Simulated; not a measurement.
# Scatterers in a linear Rh chain

Aim: how strongly do single defects scatter electrons in this chain?

Calculated with an electronic-structure code; DFT PBE, plane waves, PAW; relaxation of a chain's period, in the first sound run; inputs show where later runs differ.

## Step 1: Starting point

The cell holds 1 atom: 1 Rh. Cell: a = 7.500 Å, b = 7.500 Å, c = 2.641 Å, α = 90.0°, β = 90.0°, γ = 90.0°. Vacuum lies along a and b. The structure's axis is c.

## Step 2: Relaxing the period

Band widths follow the bond lengths, so the chain is relaxed first. The atoms and the third cell vector are free; the box across stays fixed as vacuum. Moments are seeded so that a magnetic state can form if it lies lower. A Fermi-Dirac smearing is set since the result may be a metal. The pressure printed is a third of the stress's trace over the whole box, vacuum included; only the stress along the axis is relaxed.

Input file input.yaml:

```yaml
crystal:
  lattice:
    - [7.5, 0.0, 0.0]
    - [0.0, 7.5, 0.0]
    - [0.0, 0.0, 2.6412]
  atoms:
    - { symbol: Rh, position: [0.5, 0.5, 0.0], spin: 1.0 }
magnetization:
  spin_polarized: true
kpoints:
  mp_grid: { grid: [1, 1, 31] }
scf:
  occupations: { method: fermi_dirac, width: 0.05 }
hamiltonian:
  xc: pbe
relax:
  cell: { fix: [a, b, alpha, beta, gamma] }
  max_steps: 60
```

The run is started by

```bash
> dft run input.yaml --threads 4 --pin off --max-ram 8192MiB --backend cpu --events-out ev --progress --plain --runs-dir out
```

Numbers of over 12 decimals in the logs are rounded to 6 here.

The program printed:

```text
Engine: dft, x86_64-unknown-linux-gnu
Pseudopotentials: kind: paw
Pseudopotential: Rh, paw, valence charge 17, recommended cutoff 420 eV (normal), Rh.paw
Functional definition: PBE
  parameter kappa = 0.804
  parameter beta = 0.066725
  exchange = pbe_x(kappa = kappa, mu = beta*pi^2/3)
  correlation = pbe_c(beta = beta)
Crystal: 1 atoms, lattice volume = 148.567 Å³
Basis set: ecut = 420 eV, 2929 PW (Γ), exchange–correlation on 108×108×36 points (8 copies of the dense FFT grid, shifted against one another)
Bands: 13, of which v1, the nominal top of the filled ones, is band 9 counted from 1 (8 counted from 0)
Symmetry: 16 space group operations
Space group: P4/mmm (ITA 123), of the structure as read, at distance tolerance 5.3e-5 Å
Magnetic group: BNS 123.339 (UNI 999), of the structure as read, at distance tolerance 5.3e-5 Å
k-points: 16 of 31
Non-local potential: Rh, projectors of the file, l = 0: 3, l = 1: 2, l = 2: 2, l = 3: 1
PAW form: soft (Blöchl's): semilocal exchange-correlation on the pseudo side does not see the compensation charge
PAW one-centre angular grid: Rh, 590 points (default); XC on 64 Gauss nodes
Initial density: superposition of atomic densities (neutral atoms: chi_scale 0, normalization atom)
Starting moments: Σ|m| = 1 μB on 1 of 1 site
Initial wavefunctions: pseudopotential atomic-orbital guess
Functional: x = pbe(κ = 0.804, μ = 0.219515), c = pbe(β = 0.066725)
iter 1 solved again at ethr=7.98e-4 eV; its pass at ethr=3.10e-3 eV (dr2=1.36e-1 eV) is discarded
SCF iter   1: F=—  HF=-6399.010812 eV  |F-HF|=—  |Δ(HF+E_count)|=         —  Δρ=9.69e-3 (↑9.69e-3 ↓8.00e-3)  dr2=1.39e-1  dr2_m=2.20e-2  M=1.138 μB ∫|m|=1.138 μB  β_m=0.30  ethr=7.98e-4  ⟨swp⟩=1.0  Hψ=2787  notcnv=0
Mixer restart at iter 1: flushing history
preconditioner: auto → LDOS  [metal: Δε(μ)=0.020 eV  Ē_g=5.316 eV  σ=0.050 eV  W_gap=0.10  n_scr=20 (ndim 8)  ℏωp=9.1 eV  f_vac=0.687  D(μ)=5.94/eV (n_scr^D=54)]
spin=Collinear: LDOS preconditioning applied to the charge; magnetization (m = ρ↑ − ρ↓) channel mixes plain (no charge-response kernel on spin).
SCF iter   2: F=—  HF=-6399.129232 eV  |F-HF|=—  |Δ(HF+E_count)|=         —  Δρ=1.59e-2 (↑1.36e-2 ↓1.59e-2)  dr2=4.35e-2  dr2_m=2.88e-1  M=1.825 μB ∫|m|=1.825 μB  β_m=0.30  ethr=7.98e-4  ⟨swp⟩=2.0  Hψ=470  notcnv=0
Mixer restart at iter 2: flushing history
SCF iter   3: F=—  HF=-6399.110667 eV  |F-HF|=—  |Δ(HF+E_count)|=   1.86e-2  Δρ=1.18e-2 (↑1.05e-2 ↓1.18e-2)  dr2=1.95e-2  dr2_m=1.65e-1  M=1.874 μB ∫|m|=1.874 μB  β_m=0.65  ethr=2.56e-4  ⟨swp⟩=2.0  Hψ=493  notcnv=0
SCF iter   4: F=—  HF=-6399.104614 eV  |F-HF|=—  |Δ(HF+E_count)|=   6.05e-3  Δρ=9.88e-4 (↑9.88e-4 ↓7.52e-4)  dr2=5.03e-4  dr2_m=9.02e-4  M=1.965 μB ∫|m|=1.966 μB  β_m=0.65  ethr=1.14e-4  ⟨swp⟩=2.1  Hψ=756  notcnv=0
SCF iter   5: F=—  HF=-6399.104836 eV  |F-HF|=—  |Δ(HF+E_count)|=   2.22e-4  Δρ=4.01e-4 (↑2.48e-4 ↓4.01e-4)  dr2=2.51e-4  dr2_m=1.07e-4  M=1.965 μB ∫|m|=1.965 μB  β_m=0.83  ethr=2.96e-6  ⟨swp⟩=2.7  Hψ=844  notcnv=0
SCF iter   6: F=—  HF=-6399.105079 eV  |F-HF|=—  |Δ(HF+E_count)|=   2.43e-4  Δρ=1.96e-4 (↑1.06e-4 ↓1.96e-4)  dr2=2.92e-5  dr2_m=2.23e-5  M=1.967 μB ∫|m|=1.968 μB  β_m=0.88  ethr=1.48e-6  ⟨swp⟩=2.0  Hψ=676  notcnv=0
SCF iter   7: F=—  HF=-6399.105087 eV  |F-HF|=—  |Δ(HF+E_count)|=   8.06e-6  Δρ=1.22e-4 (↑1.69e-5 ↓1.22e-4)  dr2=4.49e-6  dr2_m=5.80e-6  M=1.968 μB ∫|m|=1.969 μB  β_m=0.94  ethr=1.72e-7  ⟨swp⟩=2.0  Hψ=771  notcnv=0
SCF iter   8: F=—  HF=-6399.105104 eV  |F-HF|=—  |Δ(HF+E_count)|=   1.67e-5  Δρ=1.40e-4 (↑1.44e-5 ↓1.40e-4)  dr2=6.17e-6  dr2_m=7.22e-6  M=1.968 μB ∫|m|=1.968 μB  β_m=0.94  ethr=2.64e-8  ⟨swp⟩=2.1  Hψ=796  notcnv=0
SCF iter   9: F=—  HF=-6399.105115 eV  |F-HF|=—  |Δ(HF+E_count)|=   1.15e-5  Δρ=1.44e-4 (↑1.12e-5 ↓1.44e-4)  dr2=4.80e-6  dr2_m=7.88e-6  M=1.968 μB ∫|m|=1.968 μB  β_m=0.97  ethr=2.64e-8  ⟨swp⟩=2.0  Hψ=672  notcnv=0
SCF iter  10: F=-6399.105140 eV  HF=-6399.105136 eV  |F-HF|=4.32e-6  |Δ(HF+E_count)|=   2.05e-5  Δρ=1.56e-4 (↑9.30e-6 ↓1.56e-4)  dr2=5.08e-6  dr2_m=9.22e-6  M=1.968 μB ∫|m|=1.969 μB  β_m=0.99  ethr=2.64e-8  ⟨swp⟩=2.2  Hψ=699  notcnv=0
SCF iter  11: F=-6399.105189 eV  HF=-6399.105183 eV  |F-HF|=6.17e-6  |Δ(HF+E_count)|=   4.71e-5  Δρ=1.82e-4 (↑1.17e-5 ↓1.82e-4)  dr2=6.99e-6  dr2_m=1.26e-5  M=1.968 μB ∫|m|=1.969 μB  β_m=0.97  ethr=2.64e-8  ⟨swp⟩=2.4  Hψ=774  notcnv=0
SCF iter  12: F=-6399.105309 eV  HF=-6399.105300 eV  |F-HF|=9.59e-6  |Δ(HF+E_count)|=   1.17e-4  Δρ=2.32e-4 (↑1.46e-5 ↓2.32e-4)  dr2=1.17e-5  dr2_m=2.05e-5  M=1.968 μB ∫|m|=1.969 μB  β_m=0.96  ethr=2.64e-8  ⟨swp⟩=3.2  Hψ=903  notcnv=0
SCF iter  13: F=-6399.105633 eV  HF=-6399.105614 eV  |F-HF|=1.87e-5  |Δ(HF+E_count)|=   3.14e-4  Δρ=3.26e-4 (↑1.97e-5 ↓3.26e-4)  dr2=2.43e-5  dr2_m=4.04e-5  M=1.968 μB ∫|m|=1.969 μB  β_m=0.43  ethr=2.64e-8  ⟨swp⟩=3.0  Hψ=986  notcnv=0
SCF iter  14: F=-6399.105237 eV  HF=-6399.105231 eV  |F-HF|=5.69e-6  |Δ(HF+E_count)|=   3.83e-4  Δρ=2.16e-4 (↑2.90e-5 ↓2.16e-4)  dr2=1.50e-5  dr2_m=1.72e-5  M=1.968 μB ∫|m|=1.969 μB  β_m=1.00  ethr=2.64e-8  ⟨swp⟩=3.0  Hψ=1076  notcnv=0  recentre
SCF iter  15: F=-6399.106290 eV  HF=-6399.106266 eV  |F-HF|=2.39e-5  |Δ(HF+E_count)|=   1.03e-3  Δρ=3.56e-4 (↑2.93e-5 ↓3.56e-4)  dr2=3.14e-5  dr2_m=4.98e-5  M=1.969 μB ∫|m|=1.970 μB  β_m=1.00  ethr=2.64e-8  ⟨swp⟩=3.8  Hψ=1245  notcnv=0
SCF iter  16: F=-6399.105237 eV  HF=-6399.105231 eV  |F-HF|=6.26e-6  |Δ(HF+E_count)|=   1.04e-3  Δρ=2.37e-4 (↑4.43e-6 ↓2.37e-4)  dr2=1.47e-5  dr2_m=1.93e-5  M=1.969 μB ∫|m|=1.969 μB  β_m=1.00  ethr=2.64e-8  ⟨swp⟩=3.8  Hψ=1232  notcnv=0  recentre
SCF iter  17: F=-6399.106275 eV  HF=-6399.106058 eV  |F-HF|=2.17e-4  |Δ(HF+E_count)|=   8.28e-4  Δρ=1.21e-3 (↑3.43e-5 ↓1.21e-3)  dr2=4.18e-4  dr2_m=4.79e-4  M=1.973 μB ∫|m|=1.975 μB  β_m=0.61  ethr=2.64e-8  ⟨swp⟩=4.5  Hψ=1446  notcnv=0
SCF iter  18: F=-6399.106703 eV  HF=-6399.106702 eV  |F-HF|=1.49e-6  |Δ(HF+E_count)|=   6.43e-4  Δρ=9.57e-5 (↑1.81e-5 ↓9.57e-5)  dr2=2.88e-6  dr2_m=2.58e-6  M=1.971 μB ∫|m|=1.972 μB  β_m=0.80  ethr=2.64e-8  ⟨swp⟩=3.0  Hψ=1078  notcnv=0
SCF iter  19: F=-6399.106548 eV  HF=-6399.106533 eV  |F-HF|=1.58e-5  |Δ(HF+E_count)|=   1.69e-4  Δρ=3.20e-4 (↑7.90e-6 ↓3.20e-4)  dr2=2.45e-5  dr2_m=3.50e-5  M=1.970 μB ∫|m|=1.971 μB  β_m=0.80  ethr=1.70e-8  ⟨swp⟩=3.0  Hψ=933  notcnv=0  recentre
SCF iter  20: F=-6399.106699 eV  HF=-6399.106698 eV  |F-HF|=1.44e-6  |Δ(HF+E_count)|=   1.65e-4  Δρ=9.47e-5 (↑2.70e-6 ↓9.47e-5)  dr2=2.19e-6  dr2_m=3.08e-6  M=1.971 μB ∫|m|=1.972 μB  β_m=0.90  ethr=1.70e-8  ⟨swp⟩=3.0  Hψ=933  notcnv=0
[...]
SCF iter  11: F=-6399.552890 eV  HF=-6399.552890 eV  |F-HF|=3.64e-12  |Δ(HF+E_count)|=  6.26e-10  Δρ=3.58e-7 (↑1.61e-8 ↓3.58e-7)  dr2=3.92e-11  dr2_m=3.81e-11  M=0.372 μB ∫|m|=0.372 μB  ethr=2.13e-12  ⟨swp⟩=1.0  Hψ=1251  notcnv=0
SCF 3 converged in 11 iterations: F = -6399.552890 eV  dr2 = 3.92e-11
relax step   3: F+E_penalty+E_count = -6399.55289047 eV  Δ(F+E_penalty+E_count) = -2.424e-1 eV  max|allowed force component| = 0.000e0 eV/Å  Δτ_max = 0.0000 Å  P = -1.568 GPa  Ω = 134.082 Å³  energy of the carried Pulay correction = +9.222e-4 eV  fix = [a, b, alpha, beta, gamma]  reactions: a -0.151, b -0.151 GPa  (11 SCF iters, dr2 threshold 1.00e-7 eV, accepted)
[...]
relax step   4: F+E_penalty+E_count = -6399.67403206 eV  Δ(F+E_penalty+E_count) = -1.211e-1 eV  max|allowed force component| = 0.000e0 eV/Å  Δτ_max = 0.0000 Å  P = -0.258 GPa  Ω = 126.840 Å³  energy of the carried Pulay correction = +1.409e-3 eV  fix = [a, b, alpha, beta, gamma]  reactions: a -0.155, b -0.155 GPa  (10 SCF iters, dr2 threshold 1.00e-7 eV, accepted)
[...]
relax step   5: F+E_penalty+E_count = -6399.67481758 eV  Δ(F+E_penalty+E_count) = -7.855e-4 eV  max|allowed force component| = 0.000e0 eV/Å  Δτ_max = 0.0000 Å  P = -0.037 GPa  Ω = 125.985 Å³  energy of the carried Pulay correction = +1.468e-3 eV  fix = [a, b, alpha, beta, gamma]  reactions: a -0.156, b -0.156 GPa  (9 SCF iters, dr2 threshold 1.00e-7 eV, accepted)
[...]
relax step   6: F+E_penalty+E_count = -6399.67495658 eV  Δ(F+E_penalty+E_count) = -1.390e-4 eV  max|allowed force component| = 0.000e0 eV/Å  Δτ_max = 0.0000 Å  P = -0.103 GPa  Ω = 126.232 Å³  energy of the carried Pulay correction = +1.451e-3 eV  fix = [a, b, alpha, beta, gamma]  reactions: a -0.156, b -0.156 GPa  (7 SCF iters, dr2 threshold 1.00e-7 eV, accepted)
Basis set: ecut = 420 eV, 2463 PW (Γ), exchange–correlation on 108×108×30 points (8 copies of the dense FFT grid, shifted against one another)
Initial wavefunctions: pseudopotential atomic-orbital guess (no wavefunctions were taken with the density)
iter 1 solved again at ethr=5.51e-7 eV; its pass at ethr=3.10e-3 eV (dr2=9.36e-5 eV) is discarded
SCF iter   1: F=—  HF=-6399.671912 eV  |F-HF|=—  |Δ(HF+E_count)|=         —  Δρ=2.17e-4 (↑1.94e-4 ↓2.17e-4)  dr2=3.86e-5  dr2_m=8.03e-7  M=0.358 μB ∫|m|=0.359 μB  β_m=0.65  ethr=5.51e-7  ⟨swp⟩=2.9  Hψ=3371  notcnv=0
preconditioner: auto → LDOS  [metal: Δε(μ)=0.056 eV  Ē_g=6.752 eV  σ=0.050 eV  W_gap=0.27  n_scr=8 (ndim 8)  ℏωp=9.9 eV  f_vac=0.703  D(μ)=3.37/eV (n_scr^D=20)]
spin=Collinear: LDOS preconditioning applied to the charge; magnetization (m = ρ↑ − ρ↓) channel mixes plain (no charge-response kernel on spin).
SCF iter   2: F=—  HF=-6399.671919 eV  |F-HF|=—  |Δ(HF+E_count)|=   6.75e-6  Δρ=7.34e-5 (↑5.86e-5 ↓7.34e-5)  dr2=3.01e-6  dr2_m=2.17e-6  M=0.360 μB ∫|m|=0.360 μB  β_m=0.46  ethr=2.27e-7  ⟨swp⟩=2.7  Hψ=681  notcnv=0
SCF iter   3: F=—  HF=-6399.671921 eV  |F-HF|=—  |Δ(HF+E_count)|=   2.76e-6  Δρ=4.57e-5 (↑4.19e-5 ↓4.57e-5)  dr2=1.05e-6  dr2_m=1.12e-6  M=0.360 μB ∫|m|=0.360 μB  β_m=0.73  ethr=1.77e-8  ⟨swp⟩=1.7  Hψ=502  notcnv=0
SCF iter   4: F=—  HF=-6399.671924 eV  |F-HF|=—  |Δ(HF+E_count)|=   2.82e-6  Δρ=2.26e-5 (↑9.03e-6 ↓2.26e-5)  dr2=1.71e-7  dr2_m=2.31e-7  M=0.361 μB ∫|m|=0.361 μB  β_m=0.87  ethr=6.20e-9  ⟨swp⟩=2.1  Hψ=652  notcnv=0
SCF iter   5: F=—  HF=-6399.671924 eV  |F-HF|=—  |Δ(HF+E_count)|=   1.34e-7  Δρ=7.83e-6 (↑5.42e-6 ↓7.83e-6)  dr2=4.06e-8  dr2_m=3.00e-8  M=0.361 μB ∫|m|=0.361 μB  β_m=0.81  ethr=1.01e-9  ⟨swp⟩=2.0  Hψ=659  notcnv=0
SCF iter   6: F=—  HF=-6399.671924 eV  |F-HF|=—  |Δ(HF+E_count)|=   2.86e-8  Δρ=1.22e-6 (↑1.22e-6 ↓7.05e-7)  dr2=1.51e-9  dr2_m=5.67e-10  M=0.361 μB ∫|m|=0.362 μB  β_m=0.88  ethr=2.39e-10  ⟨swp⟩=2.2  Hψ=669  notcnv=0
SCF iter   7: F=—  HF=-6399.671924 eV  |F-HF|=—  |Δ(HF+E_count)|=   1.90e-9  Δρ=5.39e-7 (↑2.04e-7 ↓5.39e-7)  dr2=2.92e-10  dr2_m=5.85e-11  M=0.362 μB ∫|m|=0.362 μB  β_m=0.93  ethr=8.90e-12  ⟨swp⟩=2.1  Hψ=652  notcnv=0
SCF iter   8: F=—  HF=-6399.671925 eV  |F-HF|=—  |Δ(HF+E_count)|=   3.11e-7  Δρ=1.42e-7 (↑1.42e-7 ↓1.30e-7)  dr2=1.99e-11  dr2_m=3.46e-12  M=0.362 μB ∫|m|=0.362 μB  β_m=0.88  ethr=1.72e-12  ⟨swp⟩=2.7  Hψ=697  notcnv=0
SCF iter   9: F=—  HF=-6399.671925 eV  |F-HF|=—  |Δ(HF+E_count)|=  3.27e-11  Δρ=6.25e-8 (↑3.54e-8 ↓6.25e-8)  dr2=2.23e-12  dr2_m=1.31e-12  M=0.362 μB ∫|m|=0.362 μB  β_m=0.94  ethr=1.00e-12  ⟨swp⟩=1.0  Hψ=416  notcnv=0
SCF iter  10: F=-6399.671925 eV  HF=-6399.671925 eV  |F-HF|=0.00e0  |Δ(HF+E_count)|=  6.37e-12  Δρ=1.61e-8 (↑1.61e-8 ↓1.36e-8)  dr2=3.84e-13  dr2_m=2.96e-14  M=0.362 μB ∫|m|=0.362 μB  ethr=1.00e-12  ⟨swp⟩=3.9  Hψ=1620  notcnv=0
SCF 7 converged in 10 iterations: F = -6399.671925 eV  dr2 = 3.84e-13
relax step   7: F+E_penalty+E_count = -6399.67192478 eV  Δ(F+E_penalty+E_count) = +3.032e-3 eV  max|allowed force component| = 0.000e0 eV/Å  Δτ_max = 0.0000 Å  P = -0.102 GPa  Ω = 126.232 Å³  fix = [a, b, alpha, beta, gamma]  reactions: a -0.154, b -0.154 GPa  stress off target by 2.77e-3 GPa on what of the cell is left free  SCF on the basis re-selected at this cell (its energy is not comparable with the rows above)  (10 SCF iters)
basis re-selected at this cell: Δ(F+E_penalty+E_count) = +3.032e-3 eV, ΔP = +0.001 GPa vs the last step (what re-selecting the basis moved, of the pressure what is left beyond the Pulay correction that the steps carried, after the strain that the cell walked since its last selection, with what the two solves' SCF thresholds leave and, on support functions, any second-order correction that the steps lacked; it is no measure of the basis error at this ecutwfc). The dense FFT grid was sized anew with the basis: this SCF ran on 54×54×15 points, the steps before it on 54×54×18, so part of this shift can come from that change (see relax.cell in the input reference). [rest of the remark cut]
SCF converged after 10 iterations
Magnetization: 0.3615 μB (8.6808 up, 8.3192 down)
Absolute magnetization: 0.3616 μB (∫|ρ↑−ρ↓|, with the PAW one-centre terms)
Spin contamination: 0.0008 ħ² per cell (⟨S²⟩ above its minimum at these occupations)
Per-site moments (μB) at R_I (Å): [(0.267525, 0.925701)]
Free energy (F): -6399.671925 eV
Harris-Foulkes:  -6399.671925 eV  (|F-HF|=0.00e0)
Internal energy: -6399.645950 eV  (E = F + TS)
E sigma→0 (E₀):  -6399.658937 eV
Entropy (-TS):   -0.025975 eV (-25.975 meV/atom)
Fermi energy:    -2.323841 eV
--- Per-component energies (eV) ---
  E_band       = -485.833059
  E_kinetic    = 573.208937
  E_local      = -5364.914039  (includes V_loc(G=0)·N_el)
  E_nonlocal   = 360.735359
  E_hartree    = 2246.995495
  E_xc         = -218.334365
  E_vxc        = -273.492484  (∫ρ·V_xc dr)
  E_paw        = -3589.599321  (= ΣΔE_a)
  E_vpaw       = -275.362766  (= ΣTr[D̂ρ^β])
  E_aug_tail   = 0.000906  (compensation charges beyond the density's cutoff)
  E_ewald      = -407.738922
  E_smearing   = -0.025975  (= −TS)
  E_closure    = 0.000000  (closes the sum)
  Σ components = -6399.671925   (vs F -6399.671925, Δ=0.00e0)
--- Forces (eV/Å), atoms counted from 1 ---
  atom   1  Rh     0.00000000     0.00000000     0.00000000
  max |Σ_I F_I| component: 2.02e-28 eV/Å
--- Stress (GPa, compression-positive) ---
       -0.154314       0.000000       0.000000
        0.000000      -0.154314       0.000000
        0.000000       0.000000       0.002767
  P = ⅓ Tr σ = -0.1020 GPa (-1.020 kbar)
--- Relaxed structure (6 steps of the walk, 6 accepted, 1 SCFs on fresh bases) ---
  F+E_penalty+E_count = -6399.67192478 eV   max|allowed force component| = 0.000e0 eV/Å   (the final SCF, on the basis selected at the relaxed cell)
  cell:  # Å, volume = 126.2320 Å³
    - [7.5, 0.0, 0.0]
    - [0.0, 7.5, 0.0]
    - [0.0, 0.0, 2.244124]
  atoms:
    - { symbol: Rh, position: [0.5, 0.5, 0.0] }
```

Elapsed: 16 s, on 4 threads of Intel Xeon Platinum 8259CL at 2.50GHz (Skylake/Cascade Lake), shared host; peak memory 0.49 GiB; 47 s of CPU time.

The steps of the relaxation:

| step | energy less that of the first step (eV) | largest force component (eV/Å) | pressure (GPa) | volume (Å³) |
| --- | --- | --- | --- | --- |
| 1 | 0.0000 | 0.0000 | -1.44 | 148.57 |
| 2 | -0.2038 | 0.0000 | -2.04 | 141.32 |
| 3 | -0.4462 | 0.0000 | -1.57 | 134.08 |
| 4 | -0.5673 | 0.0000 | -0.26 | 126.84 |
| 5 | -0.5681 | 0.0000 | -0.04 | 125.98 |
| 6 | -0.5683 | 0.0000 | -0.10 | 126.23 |
| 7* | -0.5652 | 0.0000 | -0.10 | 126.23 |

Relaxation steps marked * repeat the geometry before them on a plane-wave basis chosen anew for their cell, so energy and pressure can jump there.

| cell as run | before | after | change |
| --- | --- | --- | --- |
| c (Å) | 2.641 | 2.244 | -15.0 % |

Final coordinates:

```cif
data_structure
_symmetry_space_group_name_H-M 'P 1'
_symmetry_Int_Tables_number 1
_cell_length_a 7.5000
_cell_length_b 7.5000
_cell_length_c 2.2441
_cell_angle_alpha 90.000
_cell_angle_beta 90.000
_cell_angle_gamma 90.000
_cell_volume 126.23
loop_
_atom_site_label
_atom_site_type_symbol
_atom_site_fract_x
_atom_site_fract_y
_atom_site_fract_z
_atom_site_occupancy
Rh1 Rh 0.50000 0.50000 0.00000 1
```

This step gave:

* energy at zero smearing: -6399.6589 eV
* total moment: 0.3615 μB
* absolute moment: 0.3616 μB
* cell length along the wire: 2.244 Å

Site moment by atom:

| atom | site moment (μB) |
| --- | --- |
| Rh1 | 0.268 |

The cell's length comes to 2.244 Å with an absolute moment of 0.36 μB a cell. That is -15 % against the start, more than a small adjustment.

The cell shrank by 15.0 % in its periodic edges.

(Continued in part 2 of 6.)

[Logs are printed without paths, hosts, clocks, repeated set-up lines and the standing remarks that a program may print on its own settings, such as how far it seeks lower states.]

[Hosts, paths, dates, database ids (printed as entryN), source tags and the programs' standing remarks are cut or masked in the printed files.]
